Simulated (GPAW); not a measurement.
# Work function of 1T-PtTe2 monolayer at several levels, part 2 of 2

Aim: the work function of both faces of 1T-PtTe2 monolayer, and its spread over functionals and bases. Where a layer proves gapped, the work function hangs on where the smearing puts the Fermi level, and the band edges take its place.

GPAW 26.7.0; GPAW, PAW setups; layer in a repeated cell with vacuum, relaxation of atoms and in-plane cell (the session's first sound run).

So far, upper work function (eV): step 3 (the slab's potential, PBE, GPAW) 4.44; step 4 (revPBE) 4.33.

**5. OptPBE vdW: xc = "optPBE-vdW"**

Level of this step: GPAW, PAW setups; slab in vacuum (GPAW).

The same geometry under optPBE-vdW, to see how far the functional moves the levels against the vacuum (the van der Waals functionals take revPBE setups).

Contents of run.py:

```python
import json
import numpy as np
from ase import Atoms
from gpaw import GPAW, PW

slab = Atoms(
    ['Te', 'Pt', 'Te'],
    positions=[
        [2.00688, 1.15867, 8.00000],
        [-0.00000, -0.00000, 9.38908],
        [0.00000, 2.31734, 10.77817]],
    cell=[[4.01375, 0.0, 0.0], [-2.00688, 3.47601, 0.0], [0.0, 0.0, 18.7782]],
    pbc=[True, True, False])

slab.calc = GPAW(mode=PW(400), xc='optPBE-vdW', kpts={'size': (9, 9, 1), 'gamma': True},
                 occupations={'name': 'fermi-dirac', 'width': 0.05}, nbands='160%',
                 convergence={'density': 1e-05}, maxiter=200,
                 poissonsolver={'dipolelayer': 'xy'},
                 symmetry={'tolerance': 1e-3}, txt='slab.txt')
result = {}
energy = slab.get_potential_energy()
fermi = slab.calc.get_fermi_level()
v = slab.calc.get_electrostatic_potential().mean((0, 1)) - fermi
n = slab.calc.get_pseudo_density().mean((0, 1))
L = slab.cell[2, 2]
z = np.arange(len(v)) * L / len(v)
low, high = slab.positions[:, 2].min(), slab.positions[:, 2].max()
below, above = np.interp([low - 5.8, high + 5.8], z, v)
slopes = [np.interp(x, z, np.gradient(v, z)) for x in (low - 5.8, high + 5.8)]
eps = np.array([[slab.calc.get_eigenvalues(k, s) for k in range(len(slab.calc.get_ibz_k_points()))]
                for s in range(slab.calc.get_number_of_spins())]) - fermi
top, bottom = eps[eps < 0].max(), eps[eps > 0].min()
dipole = slab.get_dipole_moment()[2]
print(f'energy {energy:.4f} eV, Fermi level {fermi:.4f} eV, dipole {dipole:.5f} e A')
print(f'potential 5.8 A off the faces, from the Fermi level: lower {below:.4f} eV, upper {above:.4f} eV')
print(f'slope of the potential there: lower {slopes[0]:.5f}, upper {slopes[1]:.5f} eV/A')
print(f'nearest levels on the mesh: {top:.4f} and {bottom:.4f} eV')
print('magnetic moment', round(slab.get_magnetic_moment(), 3))
result.update(energy=energy, fermi=fermi, dipole=dipole, below=below, above=above, slopes=slopes, edges=[top, bottom],
              z=z.tolist(), v=v.tolist(), n=n.tolist(), positions=slab.positions.tolist(),
              forces=slab.get_forces(apply_constraint=False).tolist(), moments=slab.get_magnetic_moments().tolist())
json.dump(result, open('result.json', 'w'))
```

Started as:

```sh
> OMP_NUM_THREADS=1 OPENBLAS_NUM_THREADS=1 python run.py
```

Log:

```text
energy -60.2477 eV, Fermi level -0.9842 eV, dipole -0.00094 e A
potential 5.8 A off the faces, from the Fermi level: lower 4.6742 eV, upper 4.6793 eV
slope of the potential there: lower 0.00001, upper -0.00001 eV/A
nearest levels on the mesh: -0.3166 and 0.3728 eV
magnetic moment 0.0
```

The job ended after 35 s (1 thread of Arm Neoverse V2, shared host; peak memory 0.39 GiB).

This step gave:

- dipole along the normal: -9.43e-4 e·Å
- levels nearest the Fermi level on the mesh: -0.3166, 0.3728 eV from the Fermi level
- upper work function: 4.679 eV
- lower work function: 4.674 eV
- upper ionisation energy: 4.996 eV

Table of electrostatic potential energy of an electron (without an applied field's), less the Fermi level, planar mean by z:

z (Å), electrostatic potential energy of an electron (without an applied field's), less the Fermi level, planar mean (eV) and a bar from the least value:
```
      0.0        4.7 ##############################
      0.5        4.7 ##############################
      1.0        4.7 ##############################
      1.5        4.7 ##############################
      2.0        4.7 ##############################
      2.5        4.7 ##############################
      3.0        4.7 ##############################
      3.5        4.7 ##############################
      4.0        4.7 ##############################
      4.5        4.7 ##############################
      5.0        4.7 ##############################
      5.5        4.6 ##############################
      6.0        4.4 ##############################
      6.5        3.7 #############################
      7.0        1.3 #########################
      7.5       -6.5 ##############
      8.0      -15.8 
      8.5       -9.3 ##########
      9.0       -9.4 #########
      9.5      -12.4 #####
     10.0       -7.6 ############
     10.5      -13.0 ####
     11.0      -13.1 ####
     11.5       -2.1 ####################
     12.0        2.8 ###########################
     12.5        4.1 #############################
     13.0        4.5 ##############################
     13.5        4.6 ##############################
     14.0        4.7 ##############################
     14.5        4.7 ##############################
     15.0        4.7 ##############################
     15.5        4.7 ##############################
     16.0        4.7 ##############################
     16.5        4.7 ##############################
     17.0        4.7 ##############################
     17.5        4.7 ##############################
     18.0        4.7 ##############################
     18.5        4.7 ##############################
```

The highest filled level lies 0.317 eV under the Fermi level, so the ionisation energy from the upper face is 4.679 + 0.317 = 4.996 eV, against 4.773 eV in the base run.

**6. Self-consistent run: xc = "LDA"**

The same geometry under LDA, to see how far the functional moves the levels against the vacuum.

Edit run.py of step 5 so:

```diff
@@ -14,3 +14,3 @@
 
-slab.calc = GPAW(mode=PW(400), xc='optPBE-vdW', kpts={'size': (9, 9, 1), 'gamma': True},
+slab.calc = GPAW(mode=PW(400), xc='LDA', kpts={'size': (9, 9, 1), 'gamma': True},
                  occupations={'name': 'fermi-dirac', 'width': 0.05}, nbands='160%',
```

Log:

```text
energy -16.4048 eV, Fermi level -1.1033 eV, dipole -0.00096 e A
potential 5.8 A off the faces, from the Fermi level: lower 4.7055 eV, upper 4.7106 eV
slope of the potential there: lower 0.00004, upper -0.00004 eV/A
nearest levels on the mesh: -0.3150 and 0.3706 eV
magnetic moment 0.0
```

Wall time 22 s (1 thread); peak memory 0.2 GiB.

This step gave:

- dipole along the normal: -9.57e-4 e·Å
- levels nearest the Fermi level on the mesh: -0.3150, 0.3706 eV from the Fermi level
- upper work function: 4.711 eV
- lower work function: 4.705 eV
- upper ionisation energy: 5.026 eV

The electrostatic potential energy of an electron (without an applied field's), less the Fermi level, planar mean by z:

z (Å), electrostatic potential energy of an electron (without an applied field's), less the Fermi level, planar mean (eV) and a bar from the least value:
```
      0.0        4.7 ##############################
      0.5        4.7 ##############################
      1.0        4.7 ##############################
      1.5        4.7 ##############################
      2.0        4.7 ##############################
      2.5        4.7 ##############################
      3.0        4.7 ##############################
      3.5        4.7 ##############################
      4.0        4.7 ##############################
      4.5        4.7 ##############################
      5.0        4.7 ##############################
      5.5        4.6 ##############################
      6.0        4.5 ##############################
      6.5        3.9 #############################
      7.0        1.5 #########################
      7.5       -6.2 ##############
      8.0      -15.4 
      8.5       -8.9 ##########
      9.0       -9.0 ##########
      9.5      -12.1 #####
     10.0       -7.2 ############
     10.5      -12.7 ####
     11.0      -12.8 ####
     11.5       -1.9 ####################
     12.0        2.9 ###########################
     12.5        4.2 #############################
     13.0        4.6 ##############################
     13.5        4.7 ##############################
     14.0        4.7 ##############################
     14.5        4.7 ##############################
     15.0        4.7 ##############################
     15.5        4.7 ##############################
     16.0        4.7 ##############################
     16.5        4.7 ##############################
     17.0        4.7 ##############################
     17.5        4.7 ##############################
     18.0        4.7 ##############################
     18.5        4.7 ##############################
```

The highest filled level lies 0.315 eV under the Fermi level, so the ionisation energy from the upper face is 4.711 + 0.315 = 5.026 eV, against 4.773 eV in the base run.

**7. Self-consistent run: xc = "vdW-DF2"**

The same geometry under vdW-DF2, to see how far the functional moves the levels against the vacuum (the van der Waals functionals take revPBE setups).

Edit run.py of step 6 so:

```diff
@@ -14,3 +14,3 @@
 
-slab.calc = GPAW(mode=PW(400), xc='LDA', kpts={'size': (9, 9, 1), 'gamma': True},
+slab.calc = GPAW(mode=PW(400), xc='vdW-DF2', kpts={'size': (9, 9, 1), 'gamma': True},
                  occupations={'name': 'fermi-dirac', 'width': 0.05}, nbands='160%',
```

Log:

```text
energy -377.4256 eV, Fermi level -1.0580 eV, dipole -0.00094 e A
potential 5.8 A off the faces, from the Fermi level: lower 4.8332 eV, upper 4.8383 eV
slope of the potential there: lower -0.00019, upper 0.00019 eV/A
nearest levels on the mesh: -0.3062 and 0.3596 eV
magnetic moment 0.0
```

Elapsed: 34 s, on 1 thread; peak memory 0.39 GiB.

Numbers from this step:

| Item | Value |
| --- | --- |
| dipole along the normal | -9.43e-4 e·Å |
| levels nearest the Fermi level on the mesh | -0.3062, 0.3596 eV from the Fermi level |
| upper work function | 4.838 eV |
| lower work function | 4.833 eV |
| upper ionisation energy | 5.145 eV |

The highest filled level lies 0.306 eV under the Fermi level, so the ionisation energy from the upper face is 4.838 + 0.306 = 5.145 eV, against 4.773 eV in the base run.

**8. Self-consistent run: xc = "RPBE"**

The same geometry under RPBE, to see how far the functional moves the levels against the vacuum.

Edit run.py of step 7 so:

```diff
@@ -14,3 +14,3 @@
 
-slab.calc = GPAW(mode=PW(400), xc='vdW-DF2', kpts={'size': (9, 9, 1), 'gamma': True},
+slab.calc = GPAW(mode=PW(400), xc='RPBE', kpts={'size': (9, 9, 1), 'gamma': True},
                  occupations={'name': 'fermi-dirac', 'width': 0.05}, nbands='160%',
```

Log:

```text
energy -12.6716 eV, Fermi level -0.7007 eV, dipole -0.00094 e A
potential 5.8 A off the faces, from the Fermi level: lower 4.3265 eV, upper 4.3316 eV
slope of the potential there: lower 0.00002, upper -0.00002 eV/A
nearest levels on the mesh: -0.3499 and 0.4099 eV
magnetic moment 0.0
```

The job ended after 27 s (1 thread; peak memory 0.21 GiB).

This step gave:

```yaml
levels_nearest_the_fermi_level_on_the_mesh: -0.3499, 0.4099 eV from the Fermi level
upper_work_function: 4.332 eV
lower_work_function: 4.327 eV
upper_ionisation_energy: 4.681 eV
```

The highest filled level lies 0.350 eV under the Fermi level, so the ionisation energy from the upper face is 4.332 + 0.350 = 4.681 eV, against 4.773 eV in the base run.

**9. Real-space grid: mode = "fd"**

A real-space grid is a second complete basis, so it checks the plane-wave result.

Edit run.py of step 8 so:

```diff
@@ -3,3 +3,3 @@
 from ase import Atoms
-from gpaw import GPAW, PW
+from gpaw import GPAW
 
@@ -14,3 +14,3 @@
 
-slab.calc = GPAW(mode=PW(400), xc='RPBE', kpts={'size': (9, 9, 1), 'gamma': True},
+slab.calc = GPAW(mode='fd', h=0.18, xc='PBE', kpts={'size': (9, 9, 1), 'gamma': True},
                  occupations={'name': 'fermi-dirac', 'width': 0.05}, nbands='160%',
```

Log:

```text
energy -13.9596 eV, Fermi level -4.4384 eV, dipole -0.00042 e A
potential 5.8 A off the faces, from the Fermi level: lower 4.4358 eV, upper 4.4409 eV
slope of the potential there: lower -0.00004, upper 0.00004 eV/A
nearest levels on the mesh: -0.3349 and 0.3949 eV
magnetic moment 0.0
```

The job ended after 83 s (1 thread; peak memory 0.51 GiB).

Numbers from this step:

* dipole along the normal: -4.17e-4 e·Å
* levels nearest the Fermi level on the mesh: -0.3349, 0.3949 eV from the Fermi level
* upper work function: 4.441 eV
* lower work function: 4.436 eV
* upper ionisation energy: 4.776 eV

The electrostatic potential energy of an electron (without an applied field's), less the Fermi level, planar mean by z:

z (Å), electrostatic potential energy of an electron (without an applied field's), less the Fermi level, planar mean (eV) and a bar from the least value:
```
      0.0        4.4 ##############################
      0.5        4.4 ##############################
      1.0        4.4 ##############################
      1.5        4.4 ##############################
      2.0        4.4 ##############################
      2.5        4.4 ##############################
      3.0        4.4 ##############################
      3.5        4.4 ##############################
      4.0        4.4 ##############################
      4.5        4.4 ##############################
      5.0        4.4 ##############################
      5.5        4.4 ##############################
      6.0        4.2 ##############################
      6.5        3.6 #############################
      7.0        1.2 #########################
      7.5       -6.6 ##############
      8.0      -15.8 
      8.5       -9.2 ##########
      9.0       -9.4 ##########
      9.5      -12.4 #####
     10.0       -7.6 ############
     10.5      -13.0 ####
     11.0      -13.2 ####
     11.5       -2.2 ####################
     12.0        2.6 ###########################
     12.5        4.0 #############################
     13.0        4.3 ##############################
     13.5        4.4 ##############################
     14.0        4.4 ##############################
     14.5        4.4 ##############################
     15.0        4.4 ##############################
     15.5        4.4 ##############################
     16.0        4.4 ##############################
     16.5        4.4 ##############################
     17.0        4.4 ##############################
     17.5        4.4 ##############################
     18.0        4.4 ##############################
     18.5        4.4 ##############################
```

The highest filled level lies 0.335 eV under the Fermi level, so the ionisation energy from the upper face is 4.441 + 0.335 = 4.776 eV, against 4.773 eV in the base run.

**10. Atomic orbitals: mode = "lcao"**

Atom-centred orbitals end a few angstrom from the surface, which tests how much the density's tail matters.

Edit run.py of step 9 so:

```diff
@@ -14,4 +14,4 @@
 
-slab.calc = GPAW(mode='fd', h=0.18, xc='PBE', kpts={'size': (9, 9, 1), 'gamma': True},
-                 occupations={'name': 'fermi-dirac', 'width': 0.05}, nbands='160%',
+slab.calc = GPAW(mode='lcao', basis='dzp', h=0.18, xc='PBE', kpts={'size': (9, 9, 1), 'gamma': True},
+                 occupations={'name': 'fermi-dirac', 'width': 0.05}, nbands='120%',
                  convergence={'density': 1e-05}, maxiter=200,
```

Log:

```text
energy -12.6092 eV, Fermi level -4.2862 eV, dipole -0.00042 e A
potential 5.8 A off the faces, from the Fermi level: lower 4.2837 eV, upper 4.2888 eV
slope of the potential there: lower 0.00000, upper 0.00000 eV/A
nearest levels on the mesh: -0.3619 and 0.4175 eV
magnetic moment 0.0
```

It took 35 s on 1 thread; peak memory 0.3 GiB.

This step gave:

- dipole along the normal: -4.18e-4 e·Å
- levels nearest the Fermi level on the mesh: -0.3619, 0.4175 eV from the Fermi level
- upper work function: 4.289 eV
- lower work function: 4.284 eV
- upper ionisation energy: 4.651 eV

The highest filled level lies 0.362 eV under the Fermi level, so the ionisation energy from the upper face is 4.289 + 0.362 = 4.651 eV, against 4.773 eV in the base run.

**11. All levels side by side**

Times are for 1 thread of Arm Neoverse V2, shared host. The runs compared:

```
no.         run  upper ionisation energy (eV)  time  memory (GiB)
  1          pw                         4.773  25 s          0.21
  2      revPBE                         4.679  25 s          0.21
  3  optPBE vdW                         4.996  35 s          0.39
  4         LDA                         5.026  22 s           0.2
  5     vdW DF2                         5.145  34 s          0.39
  6        RPBE                         4.681  27 s          0.21
  7          fd                         4.776  83 s          0.51
  8        lcao                         4.651  35 s           0.3
```

**12. Side by side**

Results and costs are gathered.

This step: comparison of work functions, dipole and cost (GPAW 26.7.0).

Ladder, by row:

```
      step  code  work function, upper (eV)  work function, lower (eV)  dipole (e Å)  wall time (s)  peak memory (GiB)  threads
        pw  GPAW                      4.439                      4.434      -9.46e-4          24.79               0.21        1
    revPBE  GPAW                       4.33                      4.325      -9.44e-4          25.08               0.21        1
optPBE-vdW  GPAW                      4.679                      4.674      -9.43e-4          35.15               0.39        1
       LDA  GPAW                      4.711                      4.705      -9.57e-4          22.29                0.2        1
   vdW-DF2  GPAW                      4.838                      4.833      -9.43e-4          33.56               0.39        1
      RPBE  GPAW                      4.332                      4.327      -9.43e-4          26.64               0.21        1
        fd  GPAW                      4.441                      4.436      -4.17e-4          83.44               0.51        1
      lcao  GPAW                      4.289                      4.284      -4.18e-4           35.3                0.3        1
```

**13. Results**

```json
{"work function, upper and lower face (Fermi level placed in the gap by the smearing)": "4.439 and 4.434 eV", "ionisation energy from the upper face (highest filled level on the mesh)": "4.77 eV", "electron affinity from the upper face (lowest empty Kohn-Sham level on the mesh)": "4.04 eV", "dipole along the normal": "-9.5e-4 e Å, near the numerical noise"}
```

**Reading.** With plane waves and PBE the ionisation energy from the upper face is 4.77 eV and the Kohn-Sham electron affinity 4.04 eV. The levels nearest the Fermi level on the mesh lie 0.729 eV apart, so the slab is gapped there: the smearing puts the Fermi level inside the gap, and from either face the ionisation energy is the work function plus 0.33 eV. Both are Kohn-Sham levels on the mesh, and semilocal gaps are too small, so the affinity tends to come out too large and the ionisation energy too small. Work functions of a gapped slab move with the place of the Fermi level in the gap; over the runs without a planted fault the highest filled level on the mesh lies 4.65 (lcao) to 5.14 eV (vdW-DF2) under the upper vacuum level. With elements this heavy, spin-orbit coupling can move band edges by tenths of an eV. The small printed dipole stands for a step of 12 meV from the lower to the upper face, and the probes find 5.1 meV; values this small are near the numerical noise of both. The layer's cell and atoms come from the relaxation; spin-orbit coupling and temperature are left out.

[Logs are printed without paths, hosts, clocks, repeated set-up lines and the standing remarks that a program may print on its own settings, such as how far it seeks lower states.]

[Hosts, paths, dates, database ids (printed as entryN), source tags and the programs' standing remarks are cut or masked in the printed files.]
